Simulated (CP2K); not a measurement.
**Inner-shell spectrum of 4-chloropyridine**

Where do the core excitations of 4-chloropyridine lie (Cl L₂,₃ edge), and which settings decide that?

Method: linear-response TDDFT with core-valence separation, all-electron GAPW, in CP2K 2026.2.

## Step 1: Starting point

Bond lengths: Cl1–C2 1.721 Å, C2–C3 1.388 Å, C3–C4 1.382 Å, C4–N5 1.351 Å, N5–C6 1.351 Å, C2–C7 1.388 Å, C6–C7 1.382 Å, C3–H8 1.083 Å, C4–H9 1.086 Å, C6–H10 1.087 Å, C7–H11 1.083 Å. Angles: Cl1–C2–C3 119.7°, Cl1–C2–C7 119.7°, C3–C2–C7 120.5°, C2–C3–C4 117.5°, C2–C3–H8 121.7°, C4–C3–H8 120.7°, C3–C4–N5 123.7°, C3–C4–H9 121.1°, N5–C4–H9 115.2°, C4–N5–C6 117.1°, N5–C6–C7 123.7°, N5–C6–H10 115.2°, C7–C6–H10 121.1°, C2–C7–C6 117.5°.

## Step 2: Geometry

The start structure is a rough guess, built from the bonding pattern.

Contents of run.inp:

```
&GLOBAL
  PROJECT mol
  RUN_TYPE GEO_OPT
  PRINT_LEVEL LOW
  PREFERRED_DIAG_LIBRARY SCALAPACK
&END GLOBAL
&MOTION
  &GEO_OPT
    OPTIMIZER BFGS
    MAX_ITER 60
    MAX_FORCE 6.0E-4
    MAX_DR 6.0E-3
    RMS_DR 3.0E-3
  &END GEO_OPT
&END MOTION
&FORCE_EVAL
  &DFT
    BASIS_SET_FILE_NAME BASIS_MOLOPT_UZH
    POTENTIAL_FILE_NAME POTENTIAL_UZH
    CHARGE 0
    &MGRID
      CUTOFF 320
      REL_CUTOFF 40
    &END MGRID
    &SCF
      EPS_SCF 1.0E-6
      MAX_SCF 60
    &END SCF
    &XC
      &XC_FUNCTIONAL PBE
      &END XC_FUNCTIONAL
    &END XC
  &END DFT
  &SUBSYS
    &CELL
      ABC 12 12 12
      PERIODIC XYZ
    &END CELL
    &TOPOLOGY
      &CENTER_COORDINATES
      &END CENTER_COORDINATES
    &END TOPOLOGY
    &COORD
      Cl   -1.686000    2.273800    0.140200
      C    -0.662300    0.893200    0.055100
      C    -1.221400   -0.373100   -0.053400
      C    -0.357000   -1.449500   -0.118400
      N     0.988400   -1.333000   -0.082200
      C     1.494900   -0.085100    0.023800
      C     0.716200    1.054400    0.095400
      H    -2.294000   -0.521400   -0.086500
      H    -0.731500   -2.465800   -0.204000
      H     2.579500   -0.026400    0.050300
      H     1.173200    2.033000    0.179700
    &END COORD
    &KIND Cl
      BASIS_SET TZV2P-MOLOPT-PBE-GTH-q7
      POTENTIAL GTH-PBE-q7
    &END KIND
    &KIND C
      BASIS_SET TZV2P-MOLOPT-PBE-GTH-q4
      POTENTIAL GTH-PBE-q4
    &END KIND
    &KIND N
      BASIS_SET TZV2P-MOLOPT-PBE-GTH-q5
      POTENTIAL GTH-PBE-q5
    &END KIND
    &KIND H
      BASIS_SET TZV2P-MOLOPT-PBE-GTH-q1
      POTENTIAL GTH-PBE-q1
    &END KIND
  &END SUBSYS
&END FORCE_EVAL
```

Command:

```console
$ OMP_NUM_THREADS=2 cp2k.psmp -i run.inp -o run.out
```

Numbers of over 12 decimals in the logs are rounded to 6 here.

Output:

```text
 [... set-up and first SCF ...]
    17 DIIS/Diag.  0.46E-06    1.3     0.00000069       -55.7270219717 -1.17E-12
  *** SCF run converged in    17 steps ***
  Electronic density on regular grids:        -36.0000000000        0.0000000000
  Core density on regular grids:               35.9999999973       -0.0000000027
  Total charge density on r-space grids:       -0.0000000027
  Total charge density g-space grids:          -0.0000000027
  Overlap energy of the core charge distribution:               2.72171e-06
[...]
Total charge density on r-space grids:       -0.0000000026
  Total charge density g-space grids:          -0.0000000026
  Overlap energy of the core charge distribution:               2.27432e-06
  Self energy of the core charge distribution:               -130.832984
  Core Hamiltonian energy:                                     37.719789
  Hartree energy:                                              52.895365
  Exchange-correlation energy:                                -15.510365
  Total energy:                                               -55.728193
 ENERGY| Total FORCE_EVAL ( QS ) energy [hartree]            -55.728193
```

Elapsed: 3.9 min, on 2 threads of Arm Neoverse V1, shared host; peak memory 1 GiB; 6.6 min of CPU time.

The optimisation converged. Bond lengths (Å): Cl1–C2 1.739, C2–C3 1.395, C2–C7 1.395, C3–C4 1.398, C4–N5 1.345, N5–C6 1.344, C6–C7 1.398, C–H 1.088 to 1.093.

## Step 3: Cl L₂,₃ edge, PBEh(45%), aug-pc-1

One atom of each bonding pattern is excited: Cl1 (bonded to C).

Contents of run.inp:

```
&GLOBAL
  PROJECT mol
  RUN_TYPE ENERGY
  PRINT_LEVEL LOW
  PREFERRED_DIAG_LIBRARY SCALAPACK
&END GLOBAL
&FORCE_EVAL
  &DFT
    BASIS_SET_FILE_NAME EMSL_BASIS_SETS
    POTENTIAL_FILE_NAME POTENTIAL
    AUTO_BASIS RI_XAS MEDIUM
    CHARGE 0
    &MGRID
      CUTOFF 300
      REL_CUTOFF 50
      NGRIDS 5
    &END MGRID
    &QS
      METHOD GAPW
    &END QS
    &POISSON
      PERIODIC NONE
      PSOLVER WAVELET
    &END POISSON
    &SCF
      SCF_GUESS ATOMIC
      EPS_SCF 1.0E-07
      MAX_SCF 60
    &END SCF
    &RELATIVISTIC
      METHOD ZORA
      ZORA_TYPE MP
      TRANSFORMATION ATOM
    &END RELATIVISTIC
    &XC
      &XC_FUNCTIONAL
        &HYB_GGA_XC_PBEH
          _BETA 0.45
        &END HYB_GGA_XC_PBEH
      &END XC_FUNCTIONAL
      &HF
        FRACTION 0.45
        &MEMORY
          MAX_MEMORY 4800
        &END MEMORY
      &END HF
    &END XC
    &XAS_TDP
      &DONOR_STATES
        DEFINE_EXCITED BY_INDEX
        ATOM_LIST 1
        STATE_TYPES 2p
        N_SEARCH 11
        LOCALIZE
      &END DONOR_STATES
      TAMM_DANCOFF T
      N_EXCITED 16
      EXCITATIONS RCS_SINGLET
      EXCITATIONS RCS_TRIPLET
      SOC
      GRID Cl 150 200
      &KERNEL
        RI_REGION 3
        &XC_FUNCTIONAL
          &HYB_GGA_XC_PBEH
            _BETA 0.45
          &END HYB_GGA_XC_PBEH
        &END XC_FUNCTIONAL
        &EXACT_EXCHANGE
          FRACTION 0.45
        &END EXACT_EXCHANGE
      &END KERNEL
    &END XAS_TDP
    &LOCALIZE
    &END LOCALIZE
  &END DFT
  &SUBSYS
    &CELL
      ABC 13 13 13
      PERIODIC NONE
    &END CELL
    &TOPOLOGY
      &CENTER_COORDINATES
      &END CENTER_COORDINATES
    &END TOPOLOGY
    &COORD
      Cl   -1.690351    2.310871    0.116398
      C    -0.664862    0.908531    0.043865
      C    -1.223631   -0.365643   -0.060679
      C    -0.348593   -1.455136   -0.110360
      N     0.991568   -1.355050   -0.065348
      C     1.496350   -0.112979    0.033537
      C     0.722427    1.050140    0.092061
      H    -2.301947   -0.506886   -0.100941
      H    -0.753016   -2.467084   -0.190082
      H     2.585793   -0.038089    0.069657
      H     1.186263    2.031325    0.171892
    &END COORD
    &KIND Cl
      BASIS_SET aug-pc-1
      POTENTIAL ALL
    &END KIND
    &KIND C
      BASIS_SET aug-pc-1
      POTENTIAL ALL
    &END KIND
    &KIND N
      BASIS_SET aug-pc-1
      POTENTIAL ALL
    &END KIND
    &KIND H
      BASIS_SET aug-pc-1
      POTENTIAL ALL
    &END KIND
  &END SUBSYS
&END FORCE_EVAL
```

Output:

```text
[banner, memory and clock lines left out]
 [... set-up lines ...]
 [... banner ...]
 TOTAL NUMBERS AND MAXIMUM NUMBERS
  Total number of            - Atomic kinds:                                   4
                             - Atoms:                                         11
                             - Shell sets:                                    76
                             - Shells:                                        85
                             - Primitive Cartesian functions:                141
                             - Cartesian basis functions:                    215
                             - Spherical basis functions:                    201
  Maximum angular momentum of the orbital basis functions:                     2
 SCF PARAMETERS         Density guess:                                    ATOMIC
                        max_scf:                                              60
                        max_scf_history:                                       0
                        max_diis:                                              4
                        eps_scf:                                        1.00E-07
                        eps_scf_history:                                0.00E+00
                        eps_diis:                                       1.00E-01
                        eps_eigval:                                     1.00E-05
                        level_shift [a.u.]:                             0.000000
                        Mixing method:                           DIRECT_P_MIXING
                        No outer SCF
 Extrapolation method: initial_guess
 Number of electrons:                                                         58
 Number of occupied orbitals:                                                 29
 Number of molecular orbitals:                                                29
 Number of orbital functions:                                                201
 Number of independent orbital functions:                                    201
 SCF WAVEFUNCTION OPTIMIZATION
  Step     Update method      Time    Convergence         Total energy    Change
     1 P_Mix/Diag. 0.40E+00   19.5     2.02900318      -711.7160991987 -7.12E+02
     2 P_Mix/Diag. 0.40E+00    3.5     1.23404774      -710.6367691468  1.08E+00
     3 P_Mix/Diag. 0.40E+00    3.5     0.63820194      -710.1390496771  4.98E-01
     4 P_Mix/Diag. 0.40E+00    3.5     0.32893840      -709.8968187498  2.42E-01
     5 P_Mix/Diag. 0.40E+00    3.5     0.15245178      -709.7724133630  1.24E-01
     6 P_Mix/Diag. 0.40E+00    3.6     0.06420705      -709.7055447249  6.69E-02
     7 DIIS/Diag.  0.28E-02    3.6     0.04840024      -709.6683214428  3.72E-02
     8 DIIS/Diag.  0.48E-03    3.6     0.00250039      -709.6168593961  5.15E-02
     9 DIIS/Diag.  0.69E-03    3.6     0.00487246      -709.6168581925  1.20E-06
    10 DIIS/Diag.  0.24E-03    3.6     0.00205153      -709.6168604511 -2.26E-06
    11 DIIS/Diag.  0.35E-04    3.5     0.00020633      -709.6168606066 -1.56E-07
    12 DIIS/Diag.  0.15E-04    3.6     0.00003040      -709.6168606105 -3.86E-09
    13 DIIS/Diag.  0.11E-04    3.5     0.00001551      -709.6168606107 -2.68E-10
    14 DIIS/Diag.  0.27E-05    3.5     0.00000758      -709.6168606109 -1.34E-10
    15 DIIS/Diag.  0.10E-05    3.6     0.00000212      -709.6168606109 -2.01E-11
    16 DIIS/Diag.  0.73E-06    3.6     0.00000069      -709.6168606109  1.14E-13
    17 DIIS/Diag.  0.11E-06    3.6     0.00000036      -709.6168606109 -1.02E-12
    18 DIIS/Diag.  0.81E-07    3.5     0.00000013      -709.6168606109  0.00E+00
    19 DIIS/Diag.  0.39E-07    3.5     0.00000002      -709.6168606109  4.55E-13
  *** SCF run converged in    19 steps ***
  Electronic density on regular grids:        -40.4799286583       17.5200713417
  Core density on regular grids:               58.0000000000       -0.0000000000
  Hard and soft densities (Lebedev):         -341.8986752363     -324.3786039266
  Total Rho_soft + Rho1_hard - Rho1_soft      -57.9999999680
  Total charge density (r-space):               0.0000000320
  Total Rho_soft + Rho0_soft (g-space):        -0.0000006320
  Overlap energy of the core charge distribution:               8.97324e-06
  Self energy of the core charge distribution:               -397.847632
  Core Hamiltonian energy:                                   -309.988332
  Hartree energy:                                             131.324570
  Exchange-correlation energy:                                -11.444839
  Hartree-Fock Exchange energy:                               -27.642393
  GAPW| Exc from hard and soft atomic rho1:                   -24.256855
  GAPW| local Eh = 1 center integrals:                        -69.761389
  Total energy:                                              -709.616861
  !===========================================================================!
  !                              XAS TDP                                      !
  !    Starting TDDFPT driven X-rays absorption spectroscopy calculations     !
  !===========================================================================!
  # Create and initialize the XAS_TDP environment
 LOCALIZE| The spread relative to a set of orbitals is computed
 LOCALIZE| Orbitals to be localized: Those with index between          1 and       11
 LOCALIZE| Spread defined by the Berry phase operator
 LOCALIZE| Optimal unitary transformation generated by Jacobi algorithm
  XAS_TDP| Reference calculation: Restricted Closed-Shell Kohn-Sham
  XAS_TDP| Tamm-Dancoff Approximation (TDA): On
  XAS_TDP| Transition Dipole Representation: VELOCITY
  XAS_TDP| EPS_PGF_XAS: 1.0E-05 (= EPS_PGF_ORB)
  XAS_TDP| EPS_FILTER: 1.0E-10
  XAS_TDP| Radial Grid(s) Info: Kind,  na,  nr
                                  Cl, 150, 200
  XAS_TDP| RI Region's Radius:  3.00 Ang
  XAS_TDP| XC Kernel Functional(s) used for the kernel:
 [... set-up lines ...]
  XAS_TDP| Exact Exchange Kernel: Yes
  EXACT_EXCHANGE| Scale: 0.450
  EXACT_EXCHANGE| Potential : Coulomb
  EXACT_EXCHANGE| EPS_SCREENING: 1.0E-08
  XAS_TDP| Overlap matrix occupation:  1.00
  # Localizing core orbitals for better identification
    Spread Functional     sum_in -w_i ln(|z_in|^2)    sum_in w_i(1-|z_in|^2)
                          sum_in w_i(1-|z_in|^2)/n
    Initial Spread (Berry) :                 8.7726153807        8.4569107576
                                             0.7688100689
    Localization by iterative Jacobi rotation
    Localization  for spin   1 converged in   3662 iterations
    Spread Functional     sum_in -w_i ln(|z_in|^2)    sum_in w_i(1-|z_in|^2)
                          sum_in w_i(1-|z_in|^2)/n
    Total Spread (Berry) :                   1.2491483785        1.2473213319
                                             0.1133928484
  # Diagonalize localized MOs wrt the KS matrix in the subspace of each excited
    atom for better donor state identification.
  # Assign the relevant subset of the   11  lowest energy MOs to excited atoms
                    Associated    Associated        Distance to   MO spread (Ang^2)
  Spin  MO index    atom index     atom kind    MO center (Ang)   -w_i ln(|z_ij|^2)
     1         1             1            Cl          1.521E-06           3.130E-03
     1         8             1            Cl          1.576E-03           6.536E-02
     1         9             1            Cl          1.480E-03           5.754E-02
     1        10             1            Cl          1.849E-05           5.746E-02
     1        11             1            Cl          1.949E-05           5.743E-02
  # Integrating the xc kernel on the atomic grids ...
      Excited atom, natoms in RI_REGION:
                 1                    6
  # Computing the RI 3-center Coulomb integrals ...
  # Computing the RI 3-center Exchange integrals for batch    1(/   1) of 1 atoms of kind: Cl
  # Start of calculations for donor state of type 2p for atom   1 of kind Cl
    The following localized MO(s) have been associated with the donor state(s)
    based on the overlap with the components of a minimal STO basis:
                                             Spin   MO index     overlap(sum)
                                                1          9          1.44564
                                                1         10          1.43427
                                                1         11          1.08000
    The next best overlap for spin 1 is 0.00885 for MO with index    8
    Mulliken population analysis retricted to the associated MO(s) yields:
                                                  Spin  MO index     charge
                                                     1         9      1.001
                                                     1        10      1.001
                                                     1        11      1.001
    Calculations done:
    First singlet XAS excitation energy (eV):                200.034660
    First triplet XAS excitation energy (eV):                199.794289
    First SOC XAS excitation energy (eV):                    199.273629
  !===========================================================================!
  !     End of TDDFPT driven X-rays absorption spectroscopy calculations      !
  !===========================================================================!
 ENERGY| Total FORCE_EVAL ( QS ) energy [hartree]           -709.616861
```

The job ended after 94 s (2 threads; peak memory 2.1 GiB; 2.7 min of CPU time).

201 basis functions. The leading line of an atom is its first one with 35 % of the strongest within 2.5 eV of its lowest line over the strength cut. The first lines with a strength over 0.0003, states within 0.01 eV together:

```tsv
atom	energy (eV)	states	strength, one atom
Cl1 (bonded to C)	199.43	2	0.0073
	200.57	1	0.0003
	200.94	2	0.0049
	201.87	2	0.0010
	201.99	2	0.0007
	202.03	1	0.0014
	202.12	1	0.0004
```

Broadened with Gaussians of full width 0.5 eV, alike atoms added (oscillator strength per eV; rows of zeros left out):

```tsv
E (eV)	sum
199.00	0.002
199.25	0.010
199.50	0.013
199.75	0.004
200.25	0.001
200.50	0.002
200.75	0.007
201.00	0.009
201.25	0.003
201.50	0.001
201.75	0.004
202.00	0.006
202.25	0.003
202.50	0.001
203.00	0.001
203.25	0.002
203.50	0.005
203.75	0.003
204.00	0.002
204.25	0.003
204.50	0.006
204.75	0.004
205.00	0.002
205.25	0.001
205.50	0.001
205.75	0.001
206.00	0.003
206.25	0.003
```

## Step 4: GW2X correction, Cl L₂,₃ edge

Changed: GW2X switched on. The orbitals of the earlier run with this functional and basis are copied in, so most of the SCF is skipped.

run.inp: that of step 3 with these lines changed.

```diff
@@ -25,3 +25,3 @@
     &SCF
-      SCF_GUESS ATOMIC
+      SCF_GUESS RESTART
       EPS_SCF 1.0E-07
@@ -72,2 +72,4 @@
       &END KERNEL
+      &GW2X
+      &END GW2X
     &END XAS_TDP
```

Output:

```text
 [... SCF ...]
 Total energy:                                              -709.616861
 [...]
  # Start of calculations for donor state of type 2p for atom   1 of kind Cl
    The following localized MO(s) have been associated with the donor state(s)
    based on the overlap with the components of a minimal STO basis:
                                             Spin   MO index     overlap(sum)
                                                1          9          1.44564
                                                1         10          1.43427
                                                1         11          1.08000
    The next best overlap for spin 1 is 0.00885 for MO with index    8
    Mulliken population analysis retricted to the associated MO(s) yields:
                                                  Spin  MO index     charge
                                                     1         9      1.001
                                                     1        10      1.001
                                                     1        11      1.001
    - GW2X correction for donor MO with spin  1 and MO index    9:
                             iteration                convergence (eV)
                                     1                        9.924609
                                     2                        1.118901
                                     3                        0.006505
      Final GW2X shift for this donor MO (eV):   3.530699
    - GW2X correction for donor MO with spin  1 and MO index   10:
                             iteration                convergence (eV)
                                     1                        9.973671
[...]
Final GW2X shift for this donor MO (eV):   3.614058
    - GW2X correction for donor MO with spin  1 and MO index   11:
                             iteration                convergence (eV)
[...]
2                        1.135126
                                     3                        0.006705
      Final GW2X shift for this donor MO (eV):   3.616721
    Calculations done:
    First singlet XAS excitation energy (eV):                203.651380
    First triplet XAS excitation energy (eV):                203.340482
    First SOC XAS excitation energy (eV):                    202.840296
    Ionization potentials for XPS (GW2X + SOC):              208.883359
                                                             207.448986
                                                             207.305800
  !===========================================================================!
  !     End of TDDFPT driven X-rays absorption spectroscopy calculations      !
  !===========================================================================!
 ENERGY| Total FORCE_EVAL ( QS ) energy [hartree]           -707.700313
```

The job ended after 33 s (2 threads; peak memory 2.2 GiB; 56 s of CPU time).

The closing ENERGY line (-707.700 Ha) differs from the SCF total energy (-709.617 Ha); it is printed after the GW2X step and isn't used here.

The lowest line over the strength cut lies at 203.03 eV, against 199.43 eV (PBEh(45%), aug-pc-1).

Core ionisation energies at this level: Cl1 207.31/207.45/208.88 eV; the 2p½ level lies 1.51 eV above the 2p3/2 pair.

(Continued in part 2 of 2.)

[Banner, clock and machine lines of the logs are left out without a mark of their own.]

[Logs are printed without paths, hosts, clocks, repeated set-up lines and the standing remarks that a program may print on its own settings, such as how far it seeks lower states.]

[Hosts, paths, dates, database ids (printed as entryN), source tags and the programs' standing remarks are cut or masked in the printed files.]
